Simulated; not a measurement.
# A CaO/NaF heterostructure: alignment and tunnelling, part 3 of 5

Wanted: offsets, T(E) and decay with thickness for CaO/NaF. The lead is CaO rock salt(001) and the layer set into it NaF rock salt(001), on a common net of side 3.323 Å (-2.7 % and +0.0 % against typed lattice constants near PBE's). Layer spacings come from each crystal relaxed along the normal on that net, and the joins take the mean spacing. The first steps treat the bulk crystals alone.

PBE DFT, plane waves, PAW files (the session's first sound run).

So far, slowest decay in the lead, at its filling level (Å⁻¹): step 6 (transmission through the layer, stack CaO 8 / NaF 2 …) 0.298.

## 7. T(E) of the stack, stack CaO 8 / NaF 3, barrier thickness 7.1 Å

Level of this step: PBE DFT, plane waves, PAW files; ballistic transmission by layer matching, the first crystal as both leads.

System of this step: CaO (8) / NaF (3). The cell holds 22 atoms: 8 O, 8 Ca, 3 F and 3 Na. Cell: a = 3.323 Å, b = 3.323 Å, c = 26.801 Å, α = 86.4°, β = 86.4°, γ = 90.0°. Regions: 0: CaO, 16 atoms (8 O and 8 Ca); 1: NaF, 6 atoms (3 F and 3 Na). The structure's axis is c.

A thicker layer on the same net, with the same lead.

Contents of input.yaml:

```yaml
crystal:
  lattice:
    - [3.323, 0.0, 0.0]
    - [0.0, 3.323, 0.0]
    - [1.6615, 1.6615, 26.6978097697]
  atoms:
    - { symbol: O, position: [0.0, 0.0, 0.0] }
    - { symbol: Ca, position: [0.5, 0.5, 0.0] }
    - { symbol: O, position: [0.4540055598, 0.4540055598, 0.0919888803] }
    - { symbol: Ca, position: [-0.0459944402, -0.0459944402, 0.0919888803] }
    - { symbol: O, position: [-0.0919888803, -0.0919888803, 0.1839777606] }
    - { symbol: Ca, position: [0.4080111197, 0.4080111197, 0.1839777606] }
    - { symbol: O, position: [0.3620166795, 0.3620166795, 0.2759666409] }
    - { symbol: Ca, position: [-0.1379833205, -0.1379833205, 0.2759666409] }
    - { symbol: O, position: [-0.1839777606, -0.1839777606, 0.3679555213] }
    - { symbol: Ca, position: [0.3160222394, 0.3160222394, 0.3679555213] }
    - { symbol: O, position: [0.2700277992, 0.2700277992, 0.4599444016] }
    - { symbol: Ca, position: [-0.2299722008, -0.2299722008, 0.4599444016] }
    - { symbol: O, position: [-0.2759666409, -0.2759666409, 0.5519332819] }
    - { symbol: Ca, position: [0.2240333591, 0.2240333591, 0.5519332819] }
    - { symbol: O, position: [0.1780389189, 0.1780389189, 0.6439221622] }
    - { symbol: Ca, position: [-0.3219610811, -0.3219610811, 0.6439221622] }
    - { symbol: F, position: [-0.3669657143, -0.3669657143, 0.7339314286] }
    - { symbol: Na, position: [0.1330342857, 0.1330342857, 0.7339314286] }
    - { symbol: F, position: [0.0890194594, 0.0890194594, 0.8219610811] }
    - { symbol: Na, position: [-0.4109805406, -0.4109805406, 0.8219610811] }
    - { symbol: F, position: [-0.4549953668, -0.4549953668, 0.9099907336] }
    - { symbol: Na, position: [0.0450046332, 0.0450046332, 0.9099907336] }
kpoints:
  mp_grid: { grid: [8, 8, 1] }
scf:
  occupations: { method: fixed }
  max_iter: 120
hamiltonian:
  xc: pbe
output:
  eigenvalues: true
  transmission:
    leads: [[6, 8]]
    kpoints: [[0.0, 0.0], [0.5, 0.5]]
    e_range: [-1.5, 5.6]
    de: 0.09
  write_potential: true
  write_density: true
  volumetric_format: npy
  elf: true
```

Started as:

```console
$ dft run input.yaml --threads 4 --pin off --max-ram 10240MiB --backend cpu --events-out ev --progress --plain --runs-dir out
```

Numbers of over 12 decimals in the logs are rounded to 6 here.

Log:

```text
Warning: crystal.symmetry: narrowed to the stabiliser of the k-point mesh — unitary ops 16 → 4; excluded 12 operations that carry a point of the 8×8×1 mesh (shift [0, 0, 0]) off the mesh (the run samples exactly the mesh kpoints.mp_grid names, as under crystal.symmetry.detect: false, and its converged state has the mesh's symmetry, not the crystal's; ε∞, the Born charges and the force constants of a linear response (`dielectric:` by the response, `phonons.method: dfpt`) are averaged over those of the crystal's operations that the state keeps within a tolerance, where `mesh_tensors`, `unaveraged_element` or `gamma_mean_max_change_ev_ang2` stands beside them; [rest of the remark cut]
[...]
Crystal: 22 atoms, lattice volume = 294.806 Å³
Basis set: ecut = 420 eV, 5805 PW (Γ)
Bands: 110, of which v1, the nominal top of the filled ones, is band 88 counted from 1 (87 counted from 0)
Symmetry: 4 space group operations
k-points: 21 of 64
[...]
SCF iter   1: F=—  HF=-25993.658732 eV  |F-HF|=—  |Δ(HF+E_count)|=         —  Δρ=1.04e-3  dr2=3.66e-2  ethr=1.77e-3  ⟨swp⟩=5.3  Hψ=8546  notcnv=0  defer=392
[...]
SCF iter   9: F=-25993.647540 eV  HF=-25993.647540 eV  |F-HF|=7.50e-9  |Δ(HF+E_count)|=   2.97e-8  Δρ=2.38e-6  dr2=1.86e-8  ethr=5.68e-11  ⟨swp⟩=17.9  Hψ=12588  notcnv=0
SCF 1 converged in 9 iterations: F = -25993.647540 eV  dr2 = 1.86e-8
[...]
transmission: 12 of 86 steps passed
transmission: 20 of 86 steps passed
[...]
transmission: 86 of 86 steps passed
SCF converged after 9 iterations
Free energy (F): -25993.647540 eV
[...]
Internal energy: -25993.647540 eV  (E = F + TS)
E sigma→0 (E₀):  -25993.647540 eV
Fermi energy:    6.956662 eV
[...]
--- Band table (eV; the first three rows and the last of 21) ---
  k-point 0: bands = [... 84 lower, 6.9371, 6.9371, 6.9566, 6.9567, 10.2556, 10.7118, 10.8652, 11.1081, ... 18 higher]
  k-point 1: bands = [... 84 lower, 6.6867, 6.6935, 6.7456, 6.7603, 10.5781, 11.1696, 11.3110, 11.5337, ... 18 higher]
  k-point 2: bands = [... 84 lower, 6.2953, 6.3282, 6.3343, 6.4657, 11.4114, 12.2786, 12.3919, 12.5069, ... 18 higher]
  k-point 20: bands = [... 84 lower, 6.4324, 6.4330, 6.5265, 6.5266, 10.6772, 10.6773, 11.0934, 11.0938, ... 18 higher]
--- Transmission ---
  basis      : 97 plane waves across, 43 finite elements along
  points     : 2, as listed
[...]
channels       : 0.000000e0 a spin
[...]
slowest decay  : 0.2940 /Å at (0.0000, 0.0000)
  junction   : crystal 0 to crystal 0, 8.82 to 33.06 Å
    transmission   : 0.000000e0 a spin
[...]
```

Wall time 16 s (4 threads of Intel Xeon 6975P-C (Granite Rapids), shared host); peak memory 1.2 GiB.

Numbers from this step:

```yaml
free_energy: -25993.6475 eV
fermi_energy: 6.957 eV
gap_on_the_k_mesh: 3.299 eV
potential_step_in_the_lower_lead: 0.8 meV
```

One spin. Table of transmission, mean over the listed wavevectors by energy, zero at the highest filled level on the SCF mesh:

| energy (eV) | transmission, mean over the listed wavevectors |
| --- | --- |
| -1.5000 | 7.5e-4 |
| -1.2300 | 0.00186 |
| -0.9600 | 0.00204 |
| -0.7800 | 0.00192 |
| -0.5100 | 0.00195 |
| -0.2400 | 5.0e-4 |
| 0.0300 | 0 |
| 0.2100 | 0 |
| 0.4800 | 0 |
| 0.7500 | 0 |
| 1.0200 | 0 |
| 1.2900 | 0 |
| 1.4700 | 0 |
| 1.7400 | 0 |
| 2.0100 | 0 |
| 2.2800 | 0 |
| 2.4600 | 0 |
| 2.7300 | 0 |
| 3.0000 | 0 |
| 3.2700 | 0 |
| 3.5400 | 0 |
| 3.7200 | 5.9e-7 |
| 3.9900 | 1.6e-6 |
| 4.2600 | 2.4e-6 |
| 4.5300 | 3.0e-6 |
| 4.7100 | 3.3e-6 |
| 4.9800 | 0.162 |
| 5.2500 | 0.303 |
| 5.5200 | 0.401 |

ELF in the ca plane at fractional y = 0.045, with atoms of O and F and Na within 0.2 Å of it. It is the smooth field of the valence electrons, not physical close to the nuclei.

Values, 5 rows by 16 columns, each cell a mean:
```
0.36 0.17 0.18 0.11 0.22 0.08 0.22 0.31 0.06 0.16 0.11 0.66 0.45 0.25 0.35 0.45
0.27 0.16 0.19 0.15 0.40 0.15 0.05 0.04 0.03 0.06 0.02 0.11 0.07 0.01 0.02 0.18
0.08 0.28 0.33 0.08 0.26 0.08 0.30 0.31 0.05 0.04 0.03 0.20 0.09 0.01 0.01 0.05
0.13 0.58 0.71 0.23 0.78 0.30 0.72 0.74 0.21 0.47 0.20 0.73 0.47 0.19 0.22 0.33
0.09 0.24 0.38 0.12 0.56 0.22 0.69 0.75 0.25 0.55 0.28 0.72 0.59 0.36 0.40 0.48
```
Columns run along c (16.0 Å, from fractional 0.39 to 0.99 of the cell), rows up along a (3.3 Å). Atoms in or near the plane, at fractional coordinates: F at (0.82, 0.09), Na at (0.91, 0.05).

Electrostatic potential energy in the ca plane at fractional y = 0.045, with atoms of O and F and Na within 0.2 Å of it. With pseudopotentials it is smooth inside the atoms' cores, unlike the true potential.

Ten even steps from '0' (-31 eV) to '9' (11 eV), each cell a mean:
```
99988788999988999999999987789996479984126998
99987678999999999999999999999999999998778999
99987678999999999988999999999999999999999999
99998889999999999999999999999999999999999999
89999999998878899999999999999999999999999999
78999999997535799988999987789999999999899999
78999889996302689942699851269995379987568999
89999999997413689931599830058970028972006999
99999999998756899986899861168970028971004897
```
Columns run along c (16.0 Å, from fractional 0.39 to 0.99 of the cell; values clipped at the 3rd and 97th percentile), rows up along a (3.3 Å). Atoms in or near the plane, at fractional coordinates: F at (0.82, 0.09), Na at (0.91, 0.05).

Valence density in the ca plane at fractional y = 0.045, with atoms of O and F and Na within 0.2 Å of it. It is the smooth field of the valence electrons, not physical close to the nuclei.

Ten steps, logarithmic in the rise over the least value, from '0' (0 e/Å³) to '9' (17 e/Å³), each cell a mean:
```
21001221000111000122210012210024542015773113
21012321001111000011100000000001210001221012
21012221001111000011000000000000000000000001
10001211000111000011000000000000000000000000
10011221001222100122100000000000000000000000
20012332102344201234310012200012210000000000
20012332112455311356421147630135642003431012
10012332102454211356521158851147863126984113
10001221001233101244321147741147863127995124
```
Columns run along c (16.0 Å, from fractional 0.39 to 0.99 of the cell), rows up along a (3.3 Å). Atoms in or near the plane, at fractional coordinates: F at (0.82, 0.09), Na at (0.91, 0.05).

At the listed wavevectors the lead's channels close after -0.06 eV and open again at +3.63 eV (grid energies). At +3.83 eV, 0.2 eV over the upper of these grid energies, the mean transmission is 1.0e-6, and at -0.26 eV it is 5.7e-4. In the worse lead the potential repeats within 0.8 meV, which the program lets pass.

## 8. T(E) of the stack, stack CaO 8 / NaF 5, barrier thickness 11.8 Å

System of this step: CaO (8) / NaF (5). The cell holds 26 atoms: 8 O, 8 Ca, 5 F and 5 Na. Its edges and angles: a = 3.323 Å, b = 3.323 Å, c = 31.486 Å, α = 87.0°, β = 87.0°, γ = 90.0°. Regions: 0: CaO, 16 atoms (8 O and 8 Ca); 1: NaF, 10 atoms (5 F and 5 Na). The structure's axis is c.

A thicker layer on the same net, with the same lead.

Contents of input.yaml:

```yaml
crystal:
  lattice:
    - [3.323, 0.0, 0.0]
    - [0.0, 3.323, 0.0]
    - [1.6615, 1.6615, 31.3982076023]
  atoms:
    - { symbol: O, position: [0.0, 0.0, 0.0] }
    - { symbol: Ca, position: [0.5, 0.5, 0.0] }
    - { symbol: O, position: [0.4608910537, 0.4608910537, 0.0782178925] }
    - { symbol: Ca, position: [-0.0391089463, -0.0391089463, 0.0782178925] }
    - { symbol: O, position: [-0.0782178925, -0.0782178925, 0.156435785] }
    - { symbol: Ca, position: [0.4217821075, 0.4217821075, 0.156435785] }
    - { symbol: O, position: [0.3826731612, 0.3826731612, 0.2346536776] }
    - { symbol: Ca, position: [-0.1173268388, -0.1173268388, 0.2346536776] }
    - { symbol: O, position: [-0.156435785, -0.156435785, 0.3128715701] }
    - { symbol: Ca, position: [0.343564215, 0.343564215, 0.3128715701] }
    - { symbol: O, position: [0.3044552687, 0.3044552687, 0.3910894626] }
    - { symbol: Ca, position: [-0.1955447313, -0.1955447313, 0.3910894626] }
    - { symbol: O, position: [-0.2346536776, -0.2346536776, 0.4693073551] }
    - { symbol: Ca, position: [0.2653463224, 0.2653463224, 0.4693073551] }
    - { symbol: O, position: [0.2262373762, 0.2262373762, 0.5475252476] }
    - { symbol: Ca, position: [-0.2737626238, -0.2737626238, 0.5475252476] }
    - { symbol: F, position: [-0.3120299399, -0.3120299399, 0.6240598799] }
    - { symbol: Na, position: [0.1879700601, 0.1879700601, 0.6240598799] }
    - { symbol: F, position: [0.1505443741, 0.1505443741, 0.6989112519] }
    - { symbol: Na, position: [-0.3494556259, -0.3494556259, 0.6989112519] }
    - { symbol: F, position: [-0.3868813119, -0.3868813119, 0.7737626238] }
    - { symbol: Na, position: [0.1131186881, 0.1131186881, 0.7737626238] }
    - { symbol: F, position: [0.0756930021, 0.0756930021, 0.8486139958] }
    - { symbol: Na, position: [-0.4243069979, -0.4243069979, 0.8486139958] }
    - { symbol: F, position: [-0.4617326839, -0.4617326839, 0.9234653678] }
    - { symbol: Na, position: [0.0382673161, 0.0382673161, 0.9234653678] }
kpoints:
  mp_grid: { grid: [8, 8, 1] }
scf:
  occupations: { method: fixed }
  max_iter: 120
hamiltonian:
  xc: pbe
output:
  eigenvalues: true
  transmission:
    leads: [[6, 8]]
    kpoints: [[0.0, 0.0], [0.5, 0.5]]
    e_range: [-1.5, 5.6]
    de: 0.09
  write_potential: true
  write_density: true
  volumetric_format: npy
```

Log:

```text
[...]
Crystal: 26 atoms, lattice volume = 346.709 Å³
Basis set: ecut = 420 eV, 6845 PW (Γ)
Bands: 130, of which v1, the nominal top of the filled ones, is band 104 counted from 1 (103 counted from 0)
Symmetry: 4 space group operations
k-points: 21 of 64
[...]
k-point 20: bands = [... 100 lower, 6.0051, 6.0053, 6.0992, 6.0993, 10.2499, 10.2499, 10.6662, 10.6662, ... 22 higher]
--- Transmission ---
  basis      : 97 plane waves across, 51 finite elements along
  points     : 2, as listed
[...]
channels       : 0.000000e0 a spin
[...]
slowest decay  : 0.2881 /Å at (0.0000, 0.0000)
  junction   : crystal 0 to crystal 0, 8.82 to 37.76 Å
    transmission   : 0.000000e0 a spin
[...]
[key lines of the parts left out:]
SCF converged after 9 iterations
Free energy (F): -30588.509223 eV
Fermi energy:    6.529271 eV
```

Run time: 21 s. Hardware: 4 threads; peak memory 1.5 GiB.

One spin. Transmission, mean over the listed wavevectors against energy, zero at the highest filled level on the SCF mesh:

| energy (eV) | transmission, mean over the listed wavevectors |
| --- | --- |
| -1.50 | 5.6e-6 |
| -1.23 | 1.4e-5 |
| -1.05 | 1.5e-5 |
| -0.78 | 1.4e-5 |
| -0.51 | 1.0e-5 |
| -0.33 | 6.2e-6 |
| -0.06 | 1.1e-12 |
| 0.03 | 0 |
| 0.21 | 0 |
| 0.48 | 0 |
| 0.66 | 0 |
| 0.93 | 0 |
| 1.20 | 0 |
| 1.38 | 0 |
| 1.65 | 0 |
| 1.92 | 0 |
| 2.10 | 0 |
| 2.37 | 0 |
| 2.64 | 0 |
| 2.82 | 0 |
| 3.09 | 0 |
| 3.36 | 0 |
| 3.54 | 0 |
| 3.81 | 4.9e-11 |
| 4.08 | 9.9e-11 |
| 4.35 | 1.4e-10 |
| 4.53 | 1.7e-10 |
| 4.80 | 1.9e-10 |
| 5.07 | 0.216 |
| 5.25 | 0.315 |
| 5.52 | 0.446 |

At the listed wavevectors the lead's channels close after -0.06 eV and open again at +3.63 eV (grid energies). At +3.83 eV, 0.2 eV over the upper of these grid energies, the mean transmission is 5.3e-11, and at -0.26 eV it is 4.4e-6. In the worse lead the potential repeats within 0.7 meV, which the program lets pass.

## 9. T(E) of the stack, stack CaO 8 / NaF 7, barrier thickness 16.5 Å

System of this step: CaO (8) / NaF (7). The cell holds 30 atoms: 8 O, 8 Ca, 7 F and 7 Na. Cell: a = 3.323 Å, b = 3.323 Å, c = 36.175 Å, α = 87.4°, β = 87.4°, γ = 90.0°. Regions: 0: CaO, 16 atoms (8 O and 8 Ca); 1: NaF, 14 atoms (7 F and 7 Na). The structure's axis is c.

A thicker layer on the same net, with the same lead.

Contents of input.yaml:

```yaml
crystal:
  lattice:
    - [3.323, 0.0, 0.0]
    - [0.0, 3.323, 0.0]
    - [1.6615, 1.6615, 36.0986054349]
  atoms:
    - { symbol: O, position: [0.0, 0.0, 0.0] }
    - { symbol: Ca, position: [0.5, 0.5, 0.0] }
    - { symbol: O, position: [0.4659834279, 0.4659834279, 0.0680331442] }
    - { symbol: Ca, position: [-0.0340165721, -0.0340165721, 0.0680331442] }
    - { symbol: O, position: [-0.0680331442, -0.0680331442, 0.1360662883] }
    - { symbol: Ca, position: [0.4319668558, 0.4319668558, 0.1360662883] }
    - { symbol: O, position: [0.3979502838, 0.3979502838, 0.2040994325] }
    - { symbol: Ca, position: [-0.1020497162, -0.1020497162, 0.2040994325] }
    - { symbol: O, position: [-0.1360662883, -0.1360662883, 0.2721325766] }
    - { symbol: Ca, position: [0.3639337117, 0.3639337117, 0.2721325766] }
    - { symbol: O, position: [0.3299171396, 0.3299171396, 0.3401657208] }
    - { symbol: Ca, position: [-0.1700828604, -0.1700828604, 0.3401657208] }
    - { symbol: O, position: [-0.2040994325, -0.2040994325, 0.408198865] }
    - { symbol: Ca, position: [0.2959005675, 0.2959005675, 0.408198865] }
    - { symbol: O, position: [0.2618839954, 0.2618839954, 0.4762320091] }
    - { symbol: Ca, position: [-0.2381160046, -0.2381160046, 0.4762320091] }
    - { symbol: F, position: [-0.2714005351, -0.2714005351, 0.5428010703] }
    - { symbol: Na, position: [0.2285994649, 0.2285994649, 0.5428010703] }
    - { symbol: F, position: [0.1960469758, 0.1960469758, 0.6079060484] }
    - { symbol: Na, position: [-0.3039530242, -0.3039530242, 0.6079060484] }
    - { symbol: F, position: [-0.3365055132, -0.3365055132, 0.6730110265] }
    - { symbol: Na, position: [0.1634944868, 0.1634944868, 0.6730110265] }
    - { symbol: F, position: [0.1309419977, 0.1309419977, 0.7381160046] }
    - { symbol: Na, position: [-0.3690580023, -0.3690580023, 0.7381160046] }
    - { symbol: F, position: [-0.4016104913, -0.4016104913, 0.8032209827] }
    - { symbol: Na, position: [0.0983895087, 0.0983895087, 0.8032209827] }
    - { symbol: F, position: [0.0658370196, 0.0658370196, 0.8683259608] }
    - { symbol: Na, position: [-0.4341629804, -0.4341629804, 0.8683259608] }
    - { symbol: F, position: [-0.4667154694, -0.4667154694, 0.9334309389] }
    - { symbol: Na, position: [0.0332845306, 0.0332845306, 0.9334309389] }
kpoints:
  mp_grid: { grid: [8, 8, 1] }
scf:
  occupations: { method: fixed }
  max_iter: 120
hamiltonian:
  xc: pbe
output:
  eigenvalues: true
  dos: { projected: true, e_range: [-5, 7], de: 0.05 }
  transmission:
    leads: [[6, 8]]
    kpoints: [[0.0, 0.0], [0.5, 0.5]]
    e_range: [-1.5, 5.6]
    de: 0.09
  write_potential: true
  write_density: true
  volumetric_format: npy
checkpoint:
  write: b7.run
  compress: false
  write_wavefunctions: false
```

Log:

```text
[...]
Crystal: 30 atoms, lattice volume = 398.613 Å³
Basis set: ecut = 420 eV, 7829 PW (Γ)
Bands: 150, of which v1, the nominal top of the filled ones, is band 120 counted from 1 (119 counted from 0)
Symmetry: 4 space group operations
k-points: 21 of 64
[...]
k-point 20: bands = [... 116 lower, 5.6892, 5.6894, 5.7832, 5.7833, 9.9339, 9.9339, 10.3503, 10.3503, ... 26 higher]
--- Transmission ---
  basis      : 97 plane waves across, 58 finite elements along
  points     : 2, as listed
[...]
channels       : 0.000000e0 a spin
[...]
slowest decay  : 0.2880 /Å at (0.0000, 0.0000)
  junction   : crystal 0 to crystal 0, 8.82 to 42.46 Å
    transmission   : 0.000000e0 a spin
[...]
[key lines of the parts left out:]
SCF converged after 9 iterations
Free energy (F): -35183.372826 eV
Fermi energy:    6.213387 eV
```

Elapsed: 28 s, on 4 threads; peak memory 1.9 GiB.

One spin. The transmission, mean over the listed wavevectors by energy, zero at the highest filled level on the SCF mesh:

| energy (eV) | transmission, mean over the listed wavevectors |
| --- | --- |
| -1.50 | 4.6e-8 |
| -1.32 | 9.9e-8 |
| -1.14 | 1.1e-7 |
| -0.96 | 1.1e-7 |
| -0.78 | 9.8e-8 |
| -0.51 | 7.3e-8 |
| -0.33 | 4.7e-8 |
| -0.15 | 9.3e-9 |
| 0.03 | 0 |
| 0.21 | 0 |
| 0.39 | 0 |
| 0.57 | 0 |
| 0.75 | 0 |
| 0.93 | 0 |
| 1.20 | 0 |
| 1.38 | 0 |
| 1.56 | 0 |
| 1.74 | 0 |
| 1.92 | 0 |
| 2.10 | 0 |
| 2.28 | 0 |
| 2.46 | 0 |
| 2.64 | 0 |
| 2.82 | 0 |
| 3.09 | 0 |
| 3.27 | 0 |
| 3.45 | 0 |
| 3.63 | 6.5e-16 |
| 3.81 | 2.6e-15 |
| 3.99 | 4.5e-15 |
| 4.17 | 6.2e-15 |
| 4.35 | 7.8e-15 |
| 4.53 | 9.3e-15 |
| 4.80 | 1.1e-14 |
| 4.98 | 0.167 |
| 5.16 | 0.270 |
| 5.34 | 0.396 |
| 5.52 | 0.488 |

At the listed wavevectors the lead's channels close after -0.06 eV and open again at +3.63 eV (grid energies). At +3.83 eV, 0.2 eV over the upper of these grid energies, the mean transmission is 2.8e-15, and at -0.26 eV it is 3.4e-8. In the worse lead the potential repeats within 0.8 meV, which the program lets pass.

## 10. Comparing the runs

Times are for 4 threads of Intel Xeon 6975P-C (Granite Rapids), shared host. The runs compared:

| no. | barrier thickness (Å) | potential step in the lower lead (meV) | time | memory (GiB) |
| --- | --- | --- | --- | --- |
| 1 | 4.75 | 1 | 11 s | 1.0 |
| 2 | 7.1 | 0.8 | 16 s | 1.2 |
| 3 | 11.8 | 0.7 | 21 s | 1.5 |
| 4 | 16.5 | 0.8 | 28 s | 1.9 |

The runs together. Transmission, mean over the listed wavevectors against energy, zero at the highest filled level on the SCF mesh:

| energy (eV) | 4.75 | 7.1 | 11.8 | 16.5 |
| --- | --- | --- | --- | --- |
| -1.5000 | 0.00521 | 7.5e-4 | 5.6e-6 | 4.6e-8 |
| -1.2300 | 0.0195 | 0.00186 | 1.4e-5 | 1.1e-7 |
| -0.9600 | 0.0232 | 0.00204 | 1.5e-5 | 1.1e-7 |
| -0.7800 | 0.0224 | 0.00192 | 1.4e-5 | 9.8e-8 |
| -0.5100 | 0.0173 | 0.00195 | 1.0e-5 | 7.3e-8 |
| -0.2400 | 0.00570 | 5.0e-4 | 3.9e-6 | 3.0e-8 |
| 0.0300 | 0 | 0 | 0 | 0 |
| 0.2100 | 0 | 0 | 0 | 0 |
| 0.4800 | 0 | 0 | 0 | 0 |
| 0.7500 | 0 | 0 | 0 | 0 |
| 1.0200 | 0 | 0 | 0 | 0 |
| 1.2900 | 0 | 0 | 0 | 0 |
| 1.4700 | 0 | 0 | 0 | 0 |
| 1.7400 | 0 | 0 | 0 | 0 |
| 2.0100 | 0 | 0 | 0 | 0 |
| 2.2800 | 0 | 0 | 0 | 0 |
| 2.4600 | 0 | 0 | 0 | 0 |
| 2.7300 | 0 | 0 | 0 | 0 |
| 3.0000 | 0 | 0 | 0 | 0 |
| 3.2700 | 0 | 0 | 0 | 0 |
| 3.5400 | 0 | 0 | 0 | 0 |
| 3.7200 | 8.2e-5 | 5.9e-7 | 3.1e-11 | 1.6e-15 |
| 3.9900 | 2.2e-4 | 1.6e-6 | 8.3e-11 | 4.5e-15 |
| 4.2600 | 3.3e-4 | 2.4e-6 | 1.3e-10 | 7.0e-15 |
| 4.5300 | 4.1e-4 | 3.0e-6 | 1.7e-10 | 9.3e-15 |
| 4.7100 | 4.5e-4 | 3.3e-6 | 1.9e-10 | 1.1e-14 |
| 4.9800 | 0.496 | 0.162 | 0.164 | 0.167 |
| 5.0700 | 0.500 | 0.216 | 0.216 | 0.216 |
| 5.2500 | 0.490 | 0.303 | 0.315 | 0.331 |
| 5.5200 | 0.472 | 0.401 | 0.446 | 0.488 |

[end of part 3 of 5]

[Logs are printed without paths, hosts, clocks, repeated set-up lines and the standing remarks that a program may print on its own settings, such as how far it seeks lower states.]

[Hosts, paths, dates, database ids (printed as entryN), source tags and the programs' standing remarks are cut or masked in the printed files.]
